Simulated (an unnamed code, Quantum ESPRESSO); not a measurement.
# Charging Pb(111), 5 layers, part 5 of 6

How does the Fermi level of Pb(111), 5 layers move as charge is added against a counter-electrode?

Quantum ESPRESSO 7.5; plane-wave DFT, PBEsol, GBRV ultrasoft pseudopotentials; geometry by the unnamed code with PAW datasets.

So far. Step 8 (SCF with pw.x: charge 0.0637 e): Gauss's law asks for a slope of 180.95 q/A = 1.086 eV/Å in the gap; the run gives 1.085. Step 10 (Ground state: constant Fermi level -6.0 eV): Gauss's law asks for a slope of 180.95 q/A = 0.424 eV/Å in the gap; the run gives 0.424.

## Step 11: Ground state: constant Fermi level -3.5 eV

The input, mu1.in:

```
&control
  prefix = 'mu1'
  outdir = './out'
  pseudo_dir = './pseudo'
  calculation = 'scf'
  tprnfor = .true.
/
&system
  ibrav = 0
  nat = 5
  ntyp = 1
  ecutwfc = 40
  ecutrho = 200
  occupations = 'smearing'
  smearing = 'mv'
  degauss = 0.02
  assume_isolated = 'esm'
  esm_bc = 'bc3'
  lgcscf = .true.
  gcscf_mu = -3.5
  gcscf_conv_thr = 0.001
/
&electrons
  conv_thr = 1e-09
  mixing_beta = 0.2
  electron_maxstep = 160
  mixing_mode = 'TF'
  diagonalization = 'rmm-davidson'
  diago_rmm_conv = .false.
  diago_full_acc = .true.
/
ATOMIC_SPECIES
  Pb  207.2000  pb_pbesol_v1.uspp.F.UPF
CELL_PARAMETERS angstrom
  3.50017856689006 0.00000000002887 0.00000000000000
  1.75008928342003 3.03124355672304 0.00000000000000
  0.00000000000000 0.00000000000000 26.43153533000000
ATOMIC_POSITIONS crystal
  Pb  0.666666666667 0.666666666667 -0.200258185004
  Pb  0.000000000000 0.000000000000 -0.092134165904
  Pb  0.333333333333 0.333333333333 0.015989853296
  Pb  0.666666666667 0.666666666667 0.130911164946
  Pb  0.000000000000 -0.000000000000 0.238091779894
K_POINTS automatic
  12 12 1 0 0 0
```

Run with:

```console
> OMP_NUM_THREADS=1 mpirun -n 4 pw.x -nk 4 -in mu1.in > mu1.out
```

The log of the run:

```text
[banner, memory and clock lines left out]
Program PWSCF v.7.5 starts
[...]
Message from routine iosys:
[...]
Message from routine setup:
[...]
number of electrons       =        70.00
     number of Kohn-Sham states=           42
     kinetic-energy cutoff     =      40.0000  Ry
     charge density cutoff     =     200.0000  Ry
[...]
number of k points=    19  Marzari-Vanderbilt smearing, width (Ry)=  0.0200
[...]
Dense  grid:    90351 G-vectors     FFT dimensions: (  30,  30, 225)
[...]
negative rho (up, down):  8.910E-02 0.000E+00
     Starting wfcs are   45 randomized atomic wfcs
[...]
negative rho (up, down):  8.880E-02 0.000E+00
[...]
estimated scf accuracy    <       0.00709679 Ry
[...]
the Fermi energy          =      -4.77493720 eV
[...]
negative rho (up, down):  8.864E-02 0.000E+00
[...]
estimated scf accuracy    <       0.00630155 Ry
[...]
the Fermi energy          =      -3.87650557 eV
[...]
negative rho (up, down):  8.813E-02 0.000E+00
[...]
estimated scf accuracy    <       0.00379853 Ry
[...]
the Fermi energy          =      -3.96338220 eV
[...]
negative rho (up, down):  8.803E-02 0.000E+00
[...]
estimated scf accuracy    <       0.00136417 Ry
[...]
the Fermi energy          =      -3.35744783 eV
[...]
negative rho (up, down):  8.842E-02 0.000E+00
[...]
estimated scf accuracy    <       0.00039646 Ry
[...]
the Fermi energy          =      -3.41578560 eV
[...]
negative rho (up, down):  8.907E-02 0.000E+00
[...]
estimated scf accuracy    <       0.00020260 Ry
[...]
the Fermi energy          =      -3.35379170 eV
[...]
negative rho (up, down):  8.936E-02 0.000E+00
[...]
estimated scf accuracy    <       0.00004718 Ry
[...]
the Fermi energy          =      -3.50185942 eV
[...]
negative rho (up, down):  8.960E-02 0.000E+00
[...]
estimated scf accuracy    <       0.00002220 Ry
[...]
the Fermi energy          =      -3.53373201 eV
[...]
negative rho (up, down):  8.986E-02 0.000E+00
[...]
estimated scf accuracy    <       0.00001506 Ry
[...]
the Fermi energy          =      -3.48293244 eV
[...]
negative rho (up, down):  9.003E-02 0.000E+00
[...]
estimated scf accuracy    <       0.00000788 Ry
[...]
the Fermi energy          =      -3.46318866 eV
[...]
negative rho (up, down):  8.981E-02 0.000E+00
[...]
estimated scf accuracy    <       0.00000514 Ry
[...]
the Fermi energy          =      -3.47372921 eV
[...]
negative rho (up, down):  8.979E-02 0.000E+00
[...]
estimated scf accuracy    <       0.00000178 Ry
[...]
the Fermi energy          =      -3.49555855 eV
[...]
negative rho (up, down):  8.983E-02 0.000E+00
[...]
estimated scf accuracy    <       0.00000094 Ry
[...]
the Fermi energy          =      -3.48782047 eV
[...]
negative rho (up, down):  8.997E-02 0.000E+00
[...]
estimated scf accuracy    <       0.00000099 Ry
[...]
the Fermi energy          =      -3.48439995 eV
[...]
negative rho (up, down):  9.016E-02 0.000E+00
[...]
estimated scf accuracy    <       0.00000031 Ry
[...]
the Fermi energy          =      -3.49371014 eV
[...]
negative rho (up, down):  9.049E-02 0.000E+00
[...]
estimated scf accuracy    <       0.00000033 Ry
[...]
the Fermi energy          =      -3.48877620 eV
[...]
negative rho (up, down):  9.054E-02 0.000E+00
[...]
estimated scf accuracy    <       0.00000006 Ry
[...]
the Fermi energy          =      -3.49514771 eV
[...]
negative rho (up, down):  9.070E-02 0.000E+00
[...]
estimated scf accuracy    <       0.00000005 Ry
[...]
the Fermi energy          =      -3.49573919 eV
[...]
negative rho (up, down):  9.080E-02 0.000E+00
[...]
estimated scf accuracy    <       0.00000004 Ry
[...]
the Fermi energy          =      -3.49628010 eV
[...]
negative rho (up, down):  9.089E-02 0.000E+00
[...]
estimated scf accuracy    <       0.00000003 Ry
[...]
the Fermi energy          =      -3.49717397 eV
[...]
negative rho (up, down):  9.104E-02 0.000E+00
[...]
estimated scf accuracy    <       0.00000002 Ry
[...]
the Fermi energy          =      -3.49767644 eV
[...]
negative rho (up, down):  9.109E-02 0.000E+00
[...]
estimated scf accuracy    <          8.3E-09 Ry
[...]
the Fermi energy          =      -3.49876016 eV
[...]
negative rho (up, down):  9.114E-02 0.000E+00
[...]
estimated scf accuracy    <          6.5E-09 Ry
[...]
the Fermi energy          =      -3.49891039 eV
[...]
negative rho (up, down):  9.116E-02 0.000E+00
[...]
estimated scf accuracy    <          4.9E-09 Ry
[...]
the Fermi energy          =      -3.49943266 eV
[...]
negative rho (up, down):  9.118E-02 0.000E+00
[...]
estimated scf accuracy    <          2.3E-09 Ry
[...]
the Fermi energy          =      -3.49939631 eV
[...]
negative rho (up, down):  9.119E-02 0.000E+00
[...]
estimated scf accuracy    <          1.4E-09 Ry
[...]
the Fermi energy          =      -3.49947240 eV
[...]
negative rho (up, down):  9.122E-02 0.000E+00
[...]
the Fermi energy is    -3.4996 ev
!    total energy              =    -819.40532827 Ry
     estimated scf accuracy    <          8.6E-10 Ry
!    total charge of GC-SCF    =      -0.00353990 e
     smearing contrib. (-TS)   =      -0.00110736 Ry
     internal energy E=F+TS    =    -819.40422091 Ry
[...]
one-electron contribution =  -63672.35917128 Ry
     hartree contribution      =   31852.00188467 Ry
     xc contribution           =    -315.12123032 Ry
     ewald contribution        =   31316.07338540 Ry
[...]
convergence has been achieved in  27 iterations
     negative rho (up, down):  9.122E-02 0.000E+00
[...]
Total force =     0.014560     Total SCF correction =     0.000210
[...]
```

This step gave:

- Fermi energy: -3.500 eV
- charge found by GC-SCF: -0.003540 e
- vacuum line at the lower end of the cell, over the Fermi level: 3.803 eV
- slope of the potential above: -0.06020 eV/Å
- vacuum line at the upper end of the cell, over the Fermi level: 3.500 eV

Gauss's law asks for a slope of 180.95 q/A = -0.060 eV/Å in the gap; the run gives -0.060.

## Step 12: Ground state: between two electrodes with a field of -0.004 Ry/bohr

bc2 puts electrodes at both ends of the cell; esm_efield times the cell length sets the bias between them, and the slab stays neutral.

The input, bc2.in:

```
&control
  prefix = 'bc2'
  outdir = './out'
  pseudo_dir = './pseudo'
  calculation = 'scf'
  tprnfor = .true.
/
&system
  ibrav = 0
  nat = 5
  ntyp = 1
  ecutwfc = 40
  ecutrho = 200
  occupations = 'smearing'
  smearing = 'mv'
  degauss = 0.02
  assume_isolated = 'esm'
  esm_bc = 'bc2'
  esm_efield = -0.004
/
&electrons
  conv_thr = 1e-07
  mixing_beta = 0.4
  electron_maxstep = 120
  mixing_mode = 'local-TF'
/
ATOMIC_SPECIES
  Pb  207.2000  pb_pbesol_v1.uspp.F.UPF
CELL_PARAMETERS angstrom
  3.50017856689006 0.00000000002887 0.00000000000000
  1.75008928342003 3.03124355672304 0.00000000000000
  0.00000000000000 0.00000000000000 26.43153533000000
ATOMIC_POSITIONS crystal
  Pb  0.666666666667 0.666666666667 -0.219174982449
  Pb  0.000000000000 0.000000000000 -0.111050963349
  Pb  0.333333333333 0.333333333333 -0.002926944149
  Pb  0.666666666667 0.666666666667 0.111994367501
  Pb  0.000000000000 -0.000000000000 0.219174982449
K_POINTS automatic
  12 12 1 0 0 0
```

Run with:

```console
> OMP_NUM_THREADS=1 mpirun -n 4 pw.x -nk 4 -in bc2.in > bc2.out
```

The log of the run:

```text
[banner, memory and clock lines left out]
Program PWSCF v.7.5 starts
[citation notice left out]

[...]
Message from routine setup:
[...]
bravais-lattice index     =            0
     lattice parameter (alat)  =       6.6144  a.u.
     unit-cell volume          =    1892.4745 (a.u.)^3
     number of atoms/cell      =            5
     number of atomic types    =            1
     number of electrons       =        70.00
     number of Kohn-Sham states=           42
     kinetic-energy cutoff     =      40.0000  Ry
     charge density cutoff     =     200.0000  Ry
     scf convergence threshold =      1.0E-07
     mixing beta               =       0.4000
     number of iterations used =            8  local-TF  mixing
     Exchange-correlation= SLA  PW   PSX  PSC
                           (   1   4  10   8   0   0   0)

     Effective Screening Medium Method
     Boundary Conditions: Metal-Slab-Metal
     total charge in unit cell        =   0.0000
     field strength                   =  -0.0040 Ry/a.u.
     grid points for fit at edges     =        4

[...]
PseudoPot. # 1 for Pb read from file:
     ./pseudo/pb_pbesol_v1.uspp.F.UPF
     Pseudo is Ultrasoft + core correction, Zval = 14.0
     Generated by new atomic code, or converted to UPF format
     Using radial grid of  899 points,  6 beta functions with:
                l(1) =   0
                l(2) =   0
                l(3) =   1
                l(4) =   1
                l(5) =   2
                l(6) =   2
     Q(r) pseudized with  6 coefficients,  rinner =    1.000   1.000   1.000
                                                       1.000   1.000

     atomic species   valence    mass     pseudopotential
     Pb               14.00   207.20000     Pb( 1.00)

      6 Sym. Ops. (no inversion) found

[...]
number of k points=    19  Marzari-Vanderbilt smearing, width (Ry)=  0.0200
[...]
Dense  grid:    90351 G-vectors     FFT dimensions: (  30,  30, 225)

     Smooth grid:    64515 G-vectors     FFT dimensions: (  27,  27, 216)

     Check: negative core charge=   -0.000008

     Initial potential from superposition of free atoms

     starting charge      69.9894, renormalised to      70.0000

     negative rho (up, down):  8.672E-02 0.000E+00
     Starting wfcs are   45 randomized atomic wfcs

     Self-consistent Calculation

     iteration #  1     ecut=    40.00 Ry     beta= 0.40
     Davidson diagonalization with overlap
     ethr =  1.00E-02,  avg # of iterations =  1.0

     negative rho (up, down):  8.692E-02 0.000E+00

     total energy              =    -819.30493358 Ry
     estimated scf accuracy    <       0.70159553 Ry

     iteration #  2     ecut=    40.00 Ry     beta= 0.40
[...]
negative rho (up, down):  8.522E-02 0.000E+00

[...]
total energy              =    -819.34859816 Ry
     estimated scf accuracy    <       0.44668108 Ry

     iteration #  3     ecut=    40.00 Ry     beta= 0.40
[...]
negative rho (up, down):  8.523E-02 0.000E+00

[...]
total energy              =    -819.37065751 Ry
     estimated scf accuracy    <       0.00504115 Ry

     iteration #  4     ecut=    40.00 Ry     beta= 0.40
[...]
c_bands:  5 eigenvalues not converged
     c_bands:  3 eigenvalues not converged
     c_bands:  3 eigenvalues not converged
     c_bands:  2 eigenvalues not converged
[...]
negative rho (up, down):  8.507E-02 0.000E+00

[...]
total energy              =    -819.40641516 Ry
     estimated scf accuracy    <       0.01347519 Ry

     iteration #  5     ecut=    40.00 Ry     beta= 0.40
[...]
c_bands:  4 eigenvalues not converged
     c_bands:  2 eigenvalues not converged
     c_bands:  3 eigenvalues not converged
[...]
negative rho (up, down):  8.450E-02 0.000E+00

[...]
total energy              =    -819.40542857 Ry
     estimated scf accuracy    <       0.01094904 Ry

     iteration #  6     ecut=    40.00 Ry     beta= 0.40
[...]
c_bands:  1 eigenvalues not converged
[...]
negative rho (up, down):  8.455E-02 0.000E+00

[...]
total energy              =    -819.40575087 Ry
     estimated scf accuracy    <       0.00554927 Ry

[...]
iteration # 16     ecut=    40.00 Ry     beta= 0.40
[...]
c_bands:  1 eigenvalues not converged
     c_bands:  1 eigenvalues not converged
     c_bands:  1 eigenvalues not converged
[...]
negative rho (up, down):  8.860E-02 0.000E+00

[...]
total energy              =    -819.40381095 Ry
     estimated scf accuracy    <       0.00000159 Ry

     iteration # 17     ecut=    40.00 Ry     beta= 0.40
[...]
c_bands:  4 eigenvalues not converged
     c_bands:  4 eigenvalues not converged
     c_bands:  1 eigenvalues not converged
[...]
negative rho (up, down):  8.859E-02 0.000E+00

[...]
total energy              =    -819.40382981 Ry
     estimated scf accuracy    <       0.00000193 Ry

     iteration # 18     ecut=    40.00 Ry     beta= 0.40
[...]
c_bands:  1 eigenvalues not converged
[...]
negative rho (up, down):  8.868E-02 0.000E+00

[...]
total energy              =    -819.40381888 Ry
     estimated scf accuracy    <       0.00000119 Ry

     iteration # 19     ecut=    40.00 Ry     beta= 0.40
[...]
negative rho (up, down):  8.870E-02 0.000E+00

[...]
End of self-consistent calculation

          k = 0.0000 0.0000 0.0000 (  8153 PWs)   bands (ev):

   -22.2834 -22.2746 -22.2701 -22.2368 -22.2368 -22.2225 -22.2225 -22.2062
   -22.2062 -22.2055 -22.1893 -22.1893 -22.1886 -22.1721 -22.1721 -22.0965
   -22.0965 -22.0838 -22.0838 -22.0820 -22.0820 -21.9898 -21.9898 -21.9583
   -21.9583 -16.7335 -16.3594 -15.6219 -14.6221 -13.8515  -8.8392  -7.4510
    -5.4879  -3.3993  -2.3285  -1.5775  -0.3373  -0.1508   0.5576   0.5577
     0.8442   0.8445

          k =-0.0000 0.0962 0.0000 (  8153 PWs)   bands (ev):

   -22.2762 -22.2668 -22.2650 -22.2392 -22.2281 -22.2215 -22.2119 -22.2069
   -22.1987 -22.1908 -22.1889 -22.1797 -22.1775 -22.1686 -22.1601 -22.1054
   -22.0992 -22.0940 -22.0889 -22.0793 -22.0747 -21.9980 -21.9898 -21.9687
   -21.9578 -16.6153 -16.2418 -15.5076 -14.5154 -13.7547  -8.7063  -7.3334
    -5.3957  -3.3316  -2.2308  -1.5007  -0.7787  -0.4827  -0.2404  -0.1730
     0.0685   0.4089

[...]
the Fermi energy is    -5.1791 ev

!    total energy              =    -819.40381852 Ry
     estimated scf accuracy    <       0.00000008 Ry
     smearing contrib. (-TS)   =      -0.00109117 Ry
     internal energy E=F+TS    =    -819.40272735 Ry

     The total energy is F=E-TS. E is the sum of the following terms:
     one-electron contribution =  -26097.26864381 Ry
     hartree contribution      =   13060.14093772 Ry
     xc contribution           =    -315.11936796 Ry
     ewald contribution        =   12532.84434670 Ry

     convergence has been achieved in  19 iterations

     negative rho (up, down):  8.870E-02 0.000E+00

     Forces acting on atoms (cartesian axes, Ry/au):

     atom    1 type  1   force =     0.00000000    0.00000000    0.00873719
     atom    2 type  1   force =     0.00000000    0.00000000   -0.00740439
     atom    3 type  1   force =     0.00000000    0.00000000    0.00507641
     atom    4 type  1   force =     0.00000000    0.00000000    0.00096506
     atom    5 type  1   force =     0.00000000    0.00000000   -0.00771999

     Total force =     0.014747     Total SCF correction =     0.000696

[...]
```

This step gave:

```
Fermi energy                                                   : -5.179 eV
slope of the potential below                                   : 0.2407 eV/Å
vacuum line at the lower end of the cell, over the Fermi level : 2.461 eV
slope of the potential above                                   : 0.2420 eV/Å
vacuum line at the upper end of the cell, over the Fermi level : 5.180 eV
```

The potential energy, planar mean oscillates, so the rows of the table below give means over windows of 2.94 Å about each position, cut where the curve ends. Its maxima inside the range that stand out by 2 % of the span (Å: eV): -8.5: 3.50, -4.3: 1.35, -1.5: 1.29, 1.4: 1.87, 4.3: 1.23. Its minima: -5.8: -16.0, -2.9: -16.1, -0.1: -16.1, 2.9: -16.1, 5.8: -16.1.

Electrostatic potential energy of an electron; zero at the Fermi level. Potential energy, planar mean against z; means over each step:

```tsv
z (Å)	potential energy, planar mean (eV)
-11.69	2.83
-8.75	3.32
-5.81	-6.13
-2.87	-6.23
0.07	-6.18
3.01	-6.20
5.95	-6.07
8.89	4.02
11.83	4.83
```

The set field of -0.103 V/Å over 26.4 Å is a bias of 2.72 V; the two ends of the cell differ by 2.72 eV. The slope in the vacuum is 0.242 eV/Å in size, more than the set field, because the slab carries little of the drop.

(Part 5 of 6 ends here.)

[Logs are printed without paths, hosts, clocks, repeated set-up lines and the standing remarks that a program may print on its own settings, such as how far it seeks lower states.]

[Hosts, paths, dates, database ids (printed as entryN), source tags and the programs' standing remarks are cut or masked in the printed files.]

[Maps of the electrostatic potential energy from the unnamed code leave out the sawtooth potential of an applied field or a dipole correction, so their vacuum need not be flat; planar profiles and work functions include it.]
